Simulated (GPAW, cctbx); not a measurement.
## How far are the atoms of AlPt from free atoms?

Question: by how much does bonding change the X-ray structure factors of AlPt, how firmly does DFT give the change, and what does a routine refinement make of it?

The structure was built from the caesium chloride structure type, with a starting volume within about 10 % of a database entry's, and then relaxed; it need not be the stable form. All numbers below are calculated.

**1. Relax the structure**

The density hangs on the geometry, so cell and atoms are relaxed first, with the symmetry held. The cutoff is set higher than for the density because stress converges slowly with plane waves.

Settings: GPAW 26.7.0, PBE, 570 eV, 6×6×6 k-points, Fermi–Dirac width 0.1 eV, BFGS to 0.03 eV/Å.

```text
cell
1.0
     3.112297127    0.000000000    0.000000000
     0.000000000    3.112297127    0.000000000
     0.000000000    0.000000000    3.112297127
Al Pt
1 1
Direct
0.000000000 0.000000000 0.000000000
0.500000000 0.500000000 0.500000000
```

```console
$ OMP_NUM_THREADS=1 gpaw python run.py > gpaw.log
```

```text
BFGS:    0      -11.976449        0.286242
BFGS:    1      -11.979333        0.186920
BFGS:    2      -11.981366        0.005211
cell  3.0940 3.0940 3.0940  90.00 90.00 90.00
volume 29.619 A^3, largest force 0.000 eV/A, largest stress 0.06 GPa
```

After 2 steps the volume has changed by -1.8 % and the energy by -0.005 eV; the largest stress left is 0.06 GPa. It took 43 s on 1 core of Intel(R) Xeon(R) Processor @ 2.80GHz (Skylake/Cascade Lake) (shared host), peak memory 0.16 GiB.

Relaxed structure: Pm-3m (no. 221), a = 3.0940 Å, b = 3.0940 Å, c = 3.0940 Å, α = 90.00°, β = 90.00°, γ = 90.00°.

| atom | mult. | x | y | z |
| --- | --- | --- | --- | --- |
| Pt1 | 1 | 1/2 | 1/2 | 1/2 |
| Al1 | 1 | 0 | 0 | 0 |

**2. The all-electron density**

X-rays see the whole electron density, so the PAW density is rebuilt with its core regions. Subtracting spherical free atoms from the same code cancels the cores and leaves the deformation density Δρ, the part due to bonding.

Settings: PBE, 450 eV, 8×8×8 k-points, Fermi–Dirac width 0.1 eV; primitive cell of 2 atoms.

```console
$ OMP_NUM_THREADS=1 gpaw python run.py > gpaw.log
```

```text
|iter:   1|       0s |  -12.575871 | +0.39 |       |
|iter:   2|       1s |  -12.416880 | -1.82 | -1.08 |
|iter:   3|       2s |  -11.984789 | -1.49 | -1.13 |
...
|iter:   7|       7s |  -11.970324c| -5.50 | -3.47 |
|iter:   8|       8s |  -11.970323c| -7.11 | -4.05c|
|iter:   9|      10s |  -11.970323c| -7.48c| -4.41c|
```

```text
grid (32, 32, 32)  electrons 91.000  moved by bonding 0.433 e
deformation density beyond 0.5 A of the nuclei: max 0.040, min -0.167 e/A^3
atom        x       y       z   Voronoi charge  moment
Pt1    0.5000  0.5000  0.5000     -0.015       0.00
Al2    0.0000  0.0000  0.0000      0.015       0.00
mean inner potential of superposed free atoms 27.002 V
total magnetic moment 0.000 muB
```

Deformation density in a plane through the shortest contact of the Pt atom at the origin, in 0.01 e/Å³ (clipped at ±99); x from -1.6 to 4.3 Å, y from 2.4 down to -2.4 Å:

```text
  . -15  -1   4  -2  -4   .   .  -5   0   4  -3 -12   .   .  -9
 -7  -3   0   3   0  -5  -4  -5  -5   0   3  -1 -10 -15  -6  -3
 -2  -1   3   3   3   1  -2  -3  -2   1   3   3   0  -2  -2   1
  3   3   3   2   2   4   3   2   1   0   0   2   4   4   3   3
  3   3   0  -2  -5  -3   0   3   1  -2  -5  -4  -2   1   3   3
  1   3  -2  -7   . -14  -4   2   2  -4  -5   .  -5  -3   3   2
  1   3  -5   .   .   .  -8   2   2  -4   .   .   .  -4   3   1
  1   3  -3 -14   .  -5  -3   2   2  -4  -4   .  -5  -3   2   1
  1   3   1  -2  -5  -2  -1   3   3   0  -3  -4  -5  -1   2   3
  1   2   3   4   2   2   3   3   3   4   3   1   0   0   1   2
 -1  -3  -2   0   2   3   3   0  -2  -2   1   3   2   0  -2  -3
 -4  -6  -4  -5  -1   3   1  -3  -7 -16  -7   0   3  -1  -6  -5
 -5   .   .  -3  -3   3   0 -13   .   . -15  -2   4  -1  -5   .
```

Atoms in or within 0.15 Å of the plane: Pt (0.0, 0.0), Al (2.7, 0.0) Å. Dots mark points within about 0.45 Å of a nucleus; large values next to them are atomic features.

Hardly any net charge crosses the Voronoi midplanes, which need not mean no transfer: free-atom tails already reach into the neighbours' cells. Along the shortest contact from the Pt atom at the map's origin, Pt–Al at 2.68 Å, Δρ is +0.04 e/Å³ at the midpoint: little piles up between the atoms, as is usual in a metallic crystal, which this run finds. At the midpoints of other shortest contacts it is +0.03 (Pt–Pt, 3.09 Å) and 0.00 (Al–Al, 3.09 Å) e/Å³. Point values carry grid noise of about 0.01 e/Å³. The run needed 9 iterations, 19 s.

**3. From the density to structure factors**

The Fourier components of Δρ, added to those of the free atoms, give the static X-ray structure factors; the Mott–Bethe relation turns them into the Fourier components V of the potential that fast electrons feel.

```text
static structure factors of the conventional cell: F in electrons, V (Mott-Bethe) in volts
   h  k  l      d  |F| table  |F| free   |F| DFT   change   |V| free  |V| DFT  change %
   0  1  0  3.0940    59.576    59.505    59.477   -0.028     8.140    8.181      0.5
   0  1  1  2.1878    72.745    72.699    72.446   -0.253    13.556   13.743      1.4
   1  1  1  1.7863    51.972    51.920    51.840   -0.080     6.459    6.499      0.6
   0  2  0  1.5470    64.574    64.481    64.404   -0.076     9.822    9.850      0.3
   0  2  1  1.3837    47.184    47.151    47.138   -0.013     5.288    5.292      0.1
   1  2  1  1.2631    58.978    58.923    58.981    0.058     7.920    7.906     -0.2
   0  2  2  1.0939    54.706    54.692    54.752    0.059     6.723    6.712     -0.2
   1  2  2  1.0313    41.207    41.240    41.238   -0.002     3.911    3.911      0.0
   0  3  0  1.0313    41.207    41.240    41.261    0.021     3.911    3.908     -0.1
   0  3  1  0.9784    51.289    51.285    51.322    0.036     5.883    5.878     -0.1
   1  3  1  0.9329    39.164    39.185    39.196    0.011     3.477    3.475     -0.0
```

The largest X-ray change is -0.25 e on 011, 0.3 % of |F|. For electrons V goes as (Z − F)/g², so a change of F counts against Z − F, which is small at low angle and wherever the atoms' terms cancel: |V| of 011 moves by +1.4 % (13.56 to 13.74 V) against -0.3 % in |F|. The last three rows change by 0.04 e or less, against 0.25 e at the top: the effect is concentrated at low angle. The tabulated Hartree–Fock atoms differ from the free DFT atoms by up to 0.09 e, so the choice of reference atom matters too.

**4. The functional ladder**

The same geometry is run with other functionals, to see whether the bonding signal is larger than the spread between approximations. Free atoms are LDA for LDA and PBE otherwise; meta-GGAs and hybrids keep PBE cores. Any other changed setting is in the row's label.

| run | ΔF 011 (e) | ΔF 111 (e) | ΔF 020 (e) | q(Pt) (e) | moved (e) | time |
| --- | --- | --- | --- | --- | --- | --- |
| PBE | -0.253 | -0.080 | -0.076 | -0.015 | 0.433 | 19 s |
| LDA | -0.250 | -0.086 | -0.085 | -0.027 | 0.426 | 13 s |
| SCAN | -0.287 | -0.095 | -0.098 | -0.063 | 0.483 | 59 s |

At the base's settings ΔF(011) spans -0.287 to -0.250 e, a spread of 15 % of the PBE value; over the three listed reflections the spread is at most 29 %, so the sign holds and the size hangs on the functional. Times are from shared hosts.

**5. Refining ordinary atoms against data with bonding**

Routine crystallography fits spherical atoms. To see the bias, intensities are simulated from tabulated atoms plus the DFT change ΔF, so that bonding alone can misfit (1934 reflections of the full sphere, merged to the counts below, to 0.4 Å, 0.5 % proportional noise plus counting noise, assumed isotropic U as listed, Δρ smeared by the mean U) and refined with cctbx over different ranges.

```csv
range,data,R1,GooF,U Pt1 (true 0.0041),U Al1 (true 0.0078),largest shift (Å),"Δρ max, min (e/Å³)"
all data,74,0.0013,1.09,0.0041,0.0078,0.0000,"0.15, -0.31"
"low resolution, d > 0.84",13,0.0012,1.20,0.0040,0.0076,0.0000,"0.08, -0.09"
"high order, d < 0.75",57,0.0013,1.02,0.0041,0.0078,0.0000,"0.19, -0.31"
"occupancies free, d > 0.7",20,0.0012,1.27,0.0041,0.0076,0.0000,"0.11, -0.09"
```

With all data GooF is 1.09, so at this noise the bonding hardly shows; the top residual peak, near noise level, lies 1.07 Å from Al and 2.02 Å from Al. No U is off by more than 3 s.u. at low resolution. Symmetry fixes every coordinate, so the shifts are zero by construction. With Pt1 held at 1 and the scale free, the other occupancies refine to Al1 0.994(0.005), within three s.u. of full.

**6. Answer**

Bonding moves 0.43 e in the primitive cell of AlPt and changes the structure factors of the conventional cell in the table above by at most 0.25 e (011, 0.3 %). The shortest bond, Pt–Al, has Δρ = +0.04 e/Å³ at its midpoint, with no localised bond charge. At the base's settings ΔF(011) spans -0.287 to -0.250 e, a spread of 15 % of the PBE value; over the three listed reflections the spread is at most 29 %, so the sign holds and the size hangs on the functional. With all data GooF is 1.09, so at this noise the bonding hardly shows. Limits: static density, frozen cores, no spin–orbit coupling.

[Outputs are excerpts: Python notices, other lines and further rows are left out; steps that failed or that the build refused (PBEsol, TPSS) are not shown.]

[Logs are printed without paths, hosts, clocks, repeated set-up lines and the standing remarks that a program may print on its own settings, such as how far it seeks lower states.]
